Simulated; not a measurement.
# Calculated records

## Hf3AuC antiperovskite: lattice stability ahead of a resistivity run

The structure is cubic, space group Pm-3m (No. 221). Conventional cell: a = 4.411 Å, b = 4.411 Å, c = 4.411 Å, α = 90.00°, β = 90.00°, γ = 90.00°. Nearest to Au lie 12 Hf at 3.12 Å. Nearest to Hf lie 2 C at 2.21 Å and 8 Hf at 3.12 Å and 4 Au at 3.12 Å. Nearest to C lie 6 Hf at 2.21 Å. Farther neighbours are not listed.

```xyz
5
Lattice="4.4114 0.0000 0.0000 0.0000 4.4114 0.0000 0.0000 0.0000 4.4114" Properties=species:S:1:pos:R:3 pbc="T T T"
Au    0.0000    0.0000    0.0000
Hf    2.2057    2.2057    0.0000
Hf    2.2057    0.0000    2.2057
Hf    0.0000    2.2057    2.2057
C     2.2057    2.2057    2.2057
```

```yaml
method: DFT PBEsol, scalar-relativistic, plane waves, PAW
program: unnamed code
settings_of_one_run: cutoff 420 eV, 6×6×6 k-mesh, Methfessel-Paxton occupations, smearing width 0.2 eV, 2×2×2 q-mesh
cost: 4 runs, 7.1 min in all on 4 threads of Arm Neoverse V1, shared host (the runs of this entry)
notes: The structure was built from a prototype and need not be the compound’s stable phase. The program’s warnings: vibrations at or below zero. No spin–orbit coupling, which matters for Au and Hf. The structure is a hand-built model. The structure was built by hand as an ordered model, and its stability against other phases was not tested.
phonon_run_of_the_rows_without_a_label_of_their_own: PBEsol, q 2×2×2, k 6×6×6
softest_mode_on_the_q_mesh: -45.1 cm⁻¹ at q = (0.5, 0.5, 0.5)
highest_frequency_solved_or_plainly_interpolated: 655 cm⁻¹
```

The lattice is dynamically unstable at this level: a mode at q = (0.5, 0.5, 0.5) is imaginary, 45.1i cm⁻¹, so no harmonic coupling constant or resistivity is defined for this structure. These meshes are coarse, and single modes of a metal can move by tens of cm⁻¹ with the k mesh. Spin–orbit coupling, left out here, matters for Au and Hf.

[Logs are printed without paths, hosts, clocks, repeated set-up lines and the standing remarks that a program may print on its own settings, such as how far it seeks lower states.]

[Hosts, paths, dates, database ids (printed as entryN), source tags and the programs' standing remarks are cut or masked in the printed files.]
